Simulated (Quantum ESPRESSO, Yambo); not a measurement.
# A GW chain in Yambo: SnS2 (1T monolayer), part 3 of 3

Aim: the G0W0 gap of SnS2 (1T monolayer) on PBE, step by step.

Quantum ESPRESSO 7.5 and Yambo 5.3.0; PBE and many-body steps on it, plane waves. Known limits of the many-body steps: not at the basis limit; no spin-orbit coupling.

So far. Step 4 (Bands along the symmetry lines): The gap is 1.564 eV, −0.064 eV from the run before at this level. Step 5 (Empty states on the mesh, 6×6×1 mesh, 139 bands): On this mesh the gap is 1.563 eV.

## Step 7: Screening and self-energy, 6×6×1 mesh, 139 bands, screening to 129.3 eV

Now the one-shot GW correction: screening in the RPA, then the self-energy of the levels asked for.

This step: G0W0 on PBE, plane waves, norm-conserving pseudopotentials.

File gw1.in:

```
HF_and_locXC
gw0
dyson
ppa
em1d
rim_cut
rim_w
RandQpts= 3000000
RandGvec= 100 RL
CUTGeo= "slab z"
RandGvecW= 9 RL
EXXRLvcs= 84 Ry
VXCRLvcs= 336 Ry
Chimod= "HARTREE"
% BndsRnXp
 1 | 139 |
%
NGsBlkXp= 9.5 Ry
% LongDrXp
 1 | 1 | 0 |
%
% GbndRnge
 1 | 139 |
%
DysSolver= "n"
ExtendOut
PPAPntXp= 27.21138 eV
% QPkrange
 2 | 2 | 16 | 19 |
 4 | 4 | 16 | 19 |
 1 | 1 | 16 | 19 |
%
```

The run is started by

```sh
$ OMP_NUM_THREADS=2 mpirun -n 8 yambo -F gw1.in -J gw1 -C gw1 > gw1.log
```

Output:

```text
 Yambo, version 5.3.0

 [02] CORE Variables Setup
 =========================

  [... cell, symmetries and grids as in the set-up ...]

  [02.05] Energies & Occupations
  ==============================

  [X] === General ===
  [X] Electronic Temperature                        :  0.000000  0.000000 [eV K]
  [X] Bosonic    Temperature                        :  0.000000  0.000000 [eV K]
  [X] Finite Temperature mode                       : no
  [X] El. density                                   :  0.19067E+24 [cm-3]
  [X] Fermi Level                                   : -1.472907 [eV]

  [X] === Gaps and Widths ===
  [X] Conduction Band Min                           :  1.563148 [eV]
  [X] Valence Band Max                              :  0.000000 [eV]
  [X] Filled Bands                                  :  17
  [X] Empty Bands                                   :   18  139
  [X] Direct Gap                                    :  1.797267 [eV]
  [X] Direct Gap localized at k                     :   4
  [X] Indirect Gap                                  :  1.563148 [eV]
  [X] Indirect Gap between kpts                     :   2   4
  [X] Last valence band width                       :  0.560807 [eV]
  [X] 1st conduction band width                     :  1.274001 [eV]

 [03] Transferred momenta grid and indexing
 ==========================================

 IBZ Q-points                                      :   7
 BZ  Q-points                                      :   36

 K/Q-points units:
 rlu = crystal or reduced units; cc = cartesian coordinates; iku = interal k-units

 Q [1]          [rlu]:  0.000000  0.000000  0.000000
 Q [2]          [rlu]: -0.16251E-16  0.16667       0.0000
 Q [3]          [rlu]: -0.32501E-16  0.33333       0.0000
 Q [4]          [rlu]:  0.48752E-16 -0.50000       0.0000
 Q [5]          [rlu]:  0.166667  0.166667  0.000000
 Q [6]          [rlu]:  0.166667  0.333333  0.000000
 Q [7]          [rlu]:  0.333333  0.333333  0.000000

 [04] Coloumb potential Random Integration (RIM)
 ===============================================

 Performing RIM of v_slab

  [04.01] RIM initialization
  ==========================

  * Diagonal components only detected *

  8 x (sBL volume)        :  0.045808 [a.u.]
  sBZ random points       :  3000000
  Points outside the sBZ  :  24000829
  RL volume               :  0.206136 [a.u.]
  Integrated volume       :  0.206128 [a.u.]

  [04.02] RIM integrals
  =====================

  Gamma point sphere radius             :  0.040553 [a.u.]
  Points outside the sphere             :  2398884
  [Int_sBZ(q=0) 1/q^2]*(Vol_sBZ)^(-1/3) =:  7.515217
                                 should be <:  7.795600

  Summary of Coulomb integrals for non-metallic bands |Q|[au] RIM/Bare

  Q [1] 0.100000E-4 0.964033 * Q [2] 0.172709 1.010415
  Q [5] 0.299141 1.028084 * Q [3] 0.345418 1.025718
  Q [6] 0.456945 1.018228 * Q [4] 0.518127 1.014889
  Q [7] 0.598282 1.011400
  Non-periodic chartesian directions : none
  Optical renormalization            :  28.34589 [au]
  Polarizability dimension           : length

 [05] Coloumb potential CutOffslab
 =================================

 Cut directionsZ
 Slab Cutoff:Z
 Symmetry test passed : yes

 [06] Dipoles
 ============

  [06.01] Setup: observables and procedures
  =========================================

  [WARNING] [x,Vnl] slows the Dipoles computation. To neglect it rename the ns.kb_pp file

 [07] Dynamic Dielectric Matrix (PPA)
 ====================================

 [SLK-Inversion]  Pools        :  2
 [SLK-Inversion]  BLACS grid   :  2  2

 [WR./gw1//ndb.pp]---------------------------------------------------------------
  Brillouin Zone Q/K grids (IBZ/BZ)                :    7   36    7   36
  RL vectors                                       :  18639 [WF]
  Coulomb cutoff potential                         : slab z
  Electronic Temperature                           :  0.000000 [K]
  Bosonic    Temperature                           :  0.000000 [K]
  PPA    diel. fun.  energies                      : Perdew, Burke & Ernzerhof(X)+Perdew, Burke & Ernzerhof(C)
  wavefunctions                                    : Perdew, Burke & Ernzerhof(X)+Perdew, Burke & Ernzerhof(C)
  Global Gauge                                     : length
  X matrix size                                    :   677
  X band range                                     :    1  139
  X e/h energy range                               : -1.000000 -1.000000 [eV]
  X Time ordering                                  : R
  X Hxc Kernel                                     : HARTREE
  X Drude frequency                                :  0.000000  0.000000
  X poles                                          :  100.0000 [o/o]
  RL vectors in the sum                            :  18639
  [r,Vnl] included                                 : yes
  Field direction                                  :  0.707107E-5  0.707107E-5   0.00000
  BZ energy Double Grid                            : no
  BZ energy DbGd points                            : 0
  BZ Q point size factor                           : -1.000000
  X Optical Averaged directions                    : none

 [08] Local Exchange-Correlation + Non-Local Fock
 ================================================

 [VXC] Plane waves :  125187
 [EXS] Plane waves :  15665

 QP @ state[ 1 ] K range:  1  2
 QP @ state[ 1 ] b range:  16  19
 QP @ state[ 2 ] K range:   4   4
 QP @ state[ 2 ] b range:  16  19

 [xc] Functional : Perdew, Burke & Ernzerhof(X)+Perdew, Burke & Ernzerhof(C)
 [xc] LIBXC used to calculate xc functional
  PP Number of Atomic Species                      :  2
  NLCC RL compoments                               :  125187
  PP Number of Atomic Species                      :  2
  NLCC RL compoments                               :  125187

 [xc] E_xc :  -22.34428 [Ha]
      E_xc :  -44.68855 [Ry]

  Local XC kind (lXC) : Perdew, Burke & Ernzerhof(X)+Perdew, Burke & Ernzerhof(C)
  Non-Local XC kind (nlXC) : Hartree-Fock

  Corrections @ K [1] :  [eV]
 <16|nlXC|16> = -16.03802 -0.47501E-18 <16|lXC|16> = -13.56242  0.37763E-15
 <17|nlXC|17> = -16.03802  0.10708E-16 <17|lXC|17> = -13.56241  0.000000
 <18|nlXC|18> = -9.232836 -0.40942E-17 <18|lXC|18> = -12.72253  0.000000
 <19|nlXC|19> = -6.687365 -0.52811E-17 <19|lXC|19> = -10.93136  0.000000

  Corrections @ K [2] :  [eV]
 <16|nlXC|16> = -15.66595  0.17892E-16 <16|lXC|16> = -12.40260  0.000000
 <17|nlXC|17> = -15.99768 -0.12225E-16 <17|lXC|17> = -13.50484 -0.23602E-15
 <18|nlXC|18> = -9.729849 -0.73247E-19 <18|lXC|18> = -13.51639 -0.94408E-16
 <19|nlXC|19> = -6.545848 -0.19530E-18 <19|lXC|19> = -10.89919  0.000000

  Corrections @ K [4] :  [eV]
 <16|nlXC|16> = -15.91950 -0.13117E-16 <16|lXC|16> = -12.81514  0.37763E-15
 <17|nlXC|17> = -15.98544 -0.40414E-17 <17|lXC|17> = -13.33580 -0.94408E-16
 <18|nlXC|18> = -9.005677  0.11099E-17 <18|lXC|18> = -12.41370  0.000000
 <19|nlXC|19> = -6.372754  0.80367E-19 <19|lXC|19> = -10.74007 -0.47204E-16

 [09] Dyson equation: Newton solver
 ==================================

  [09.01] RIM-W interpolation
  ===========================

  [WARNING] RIM-W works only for 2D semiconductors with slab cutoff
  Found compatible q grid: 2D
  q_min[ 1 ]:  0.16667      0.30469E-11   0.0000     [rlu]
   0.166667  0.083333  0.000000 [iku]
  q_min[ 2 ]:  0.16251E-16  0.16667       0.0000     [rlu]
  -0.51944E-11  0.16667       0.0000     [iku]
  G-vectors :   9
  G-vectors loaded:   63
  Number of interpolated frequencies:  2

  Evaluating coefficients q = 0
  Evaluating coefficients q = 0

  [09.02] RIM-W integrals
  =======================

  8 x (sBL volume)        :  0.045808 [a.u.]
  sBZ random points       :  3000000
  Points outside the sBZ  :  24000829
  RL volume               :  0.206136 [a.u.]
  Integrated volume       :  0.206128 [a.u.]

  [09.03] RIM integrals
  =====================

  Comparison between head Wc = W - v averages: < Wc > [au] RIM-W/RIM

   < -Wc [Q = 1] > 0.287332E-1 0.270012E-4 * < -Wc [Q = 2] > 0.005045 0.004868
   < -Wc [Q = 3] > 0.959762E-3 0.942075E-3 * < -Wc [Q = 4] > 0.332048E-3 0.328409E-3
   < -Wc [Q = 5] > 0.001388 0.001359 * < -Wc [Q = 6] > 0.470759E-3 0.466013E-3
   < -Wc [Q = 7] > 0.229560E-3 0.228379E-3

  Comparison between head Wc = W - v averages: < Wc > [au] RIM-W/RIM

   < -Wc [G = 1,G`=0] > 0.287332E-1 0.270012E-4 * < -Wc [G = 2,G`=0] >-0.001885 0.000000
   < -Wc [G = 3,G`=0] >-0.001884 0.000000 * < -Wc [G = 4,G`=0] > 0.741781E-5  0.00000
   < -Wc [G = 5,G`=0] > 0.740063E-5  0.00000 * < -Wc [G = 6,G`=0] > 0.136010E-3  0.00000
   < -Wc [G = 7,G`=0] > 0.136029E-3  0.00000 * < -Wc [G = 8,G`=0] >-0.290354E-4  0.00000
   < -Wc [G = 9,G`=0] >-0.290368E-4  0.00000

 [10] G0W0 (W PPA)
 =================

 [  GW  ] Bands range     :    1  139
 [GW/PPA] G damping       :  0.100000 [eV]

 QP @ state[ 1 ] K range:  1  2
 QP @ state[ 1 ] b range:  16  19
 QP @ state[ 2 ] K range:   4   4
 QP @ state[ 2 ] b range:  16  19

  Sc/G bands                                       :    1  139
  Sc/G damping                                     :  0.100000 ev
  Sc bands terminator                              : no
  Sx RL components                                 :  15665

  QP @ state[ 1 ] K range                          :  1  2
  QP @ state[ 1 ] b range                          :  16  19
  QP @ state[ 2 ] K range                          :   4   4
  QP @ state[ 2 ] b range                          :  16  19
  GF energies kind                                 : Perdew, Burke & Ernzerhof(X)+Perdew, Burke & Ernzerhof(C)
  GF WF`s kind                                     : Perdew, Burke & Ernzerhof(X)+Perdew, Burke & Ernzerhof(C)
  Xs energies kind                                 : Perdew, Burke & Ernzerhof(X)+Perdew, Burke & Ernzerhof(C)
  Xs WF`s kind                                     : Perdew, Burke & Ernzerhof(X)+Perdew, Burke & Ernzerhof(C)

 [14] Game Over & Game summary
```

Numbers from this step:

- G0W0 gap on the points computed: 3.100 eV
- starting gap on the mesh: 1.563 eV
- k of the valence top: 0, 0.1667, 0
- k of the conduction bottom: 0, -0.5, 0
- least direct G0W0 gap on the computed points: 3.379 eV
- Z at the valence top: 0.7545
- Z at the conduction bottom: 0.7817

The gap on the mesh goes from 1.56 eV to 3.10 eV, a correction of +1.54 eV. The start differs from the 1.63 eV found before because the two sample other k points.

Limits: finite bands, cutoff and mesh; no spin-orbit coupling. v1 is the top filled band, c1 the lowest empty one. Levels before and after the correction, in eV, zero at the valence-band top of each column:

```tsv
	conduction bottom	valence top
Kohn-Sham	1.56	0.00
G0W0	3.10	0.00
```

```tsv
	level	energy (eV)
Kohn-Sham	(0 0.167 0) v2	-0.613
Kohn-Sham	(0 0.167 0) v1	0.000
Kohn-Sham	(0 0.167 0) c1	2.837
Kohn-Sham	(0 0.167 0) c2	4.634
Kohn-Sham	(0 -0.5 0) v2	-0.429
Kohn-Sham	(0 -0.5 0) v1	-0.234
Kohn-Sham	(0 -0.5 0) c1	1.563
Kohn-Sham	(0 -0.5 0) c2	4.796
G0W0	(0 0.167 0) v2	-0.832
G0W0	(0 0.167 0) v1	0.000
G0W0	(0 0.167 0) c1	4.477
G0W0	(0 0.167 0) c2	6.138
G0W0	(0 -0.5 0) v2	-0.603
G0W0	(0 -0.5 0) v1	-0.278
G0W0	(0 -0.5 0) c1	3.100
G0W0	(0 -0.5 0) c2	6.262
```

## Step 8: Where the time went

Times are wall times on the hardware named with each run, good to a factor of about two.

```tsv
step	time	memory (GiB)
relaxation	54 s	1.6
ground state	11 s	1.5
bands along the symmetry lines	6.4 s	1.9
empty states on the mesh	14 s	1.7
```

## Step 9: Outcome

* PBE gap: 1.56 eV, indirect
* G0W0 gap on the mesh: 3.10 eV
* GW settings: 6×6×1 mesh, 139 bands, screening to 129.3 eV, Godby-Needs plasmon pole
* known limits: not at the basis limit; no spin-orbit coupling

G0W0 moves the gap on the mesh from 1.56 eV to 3.10 eV (+1.54 eV), with Z of 0.75 and 0.78 at the edges. Only 3 of the mesh's irreducible points were corrected, so a valley elsewhere could overtake. The dearest step here is «screening and self-energy». Bands and cutoff are finite, so the gap is not at the basis limit. The miss can reach some tenths of an eV and take either sign; the mesh is an error of its own. In the G0W0 run levels were corrected at 3 k points alone, so a gap called «on the mesh» is the least over those, and an edge elsewhere would be missed. The many-body steps are scalar-relativistic: spin-orbit coupling is not in them.

[Paths, hosts, dates, memory and timing lines, banners, echoed tables and standing remarks are left out of the program output.]

[Logs are printed without paths, hosts, clocks, repeated set-up lines and the standing remarks that a program may print on its own settings, such as how far it seeks lower states.]

[Runs of the session that timed out or met a known fault of the program may be left out.]

[Hosts, paths, dates, database ids (printed as entryN), source tags and the programs' standing remarks are cut or masked in the printed files.]
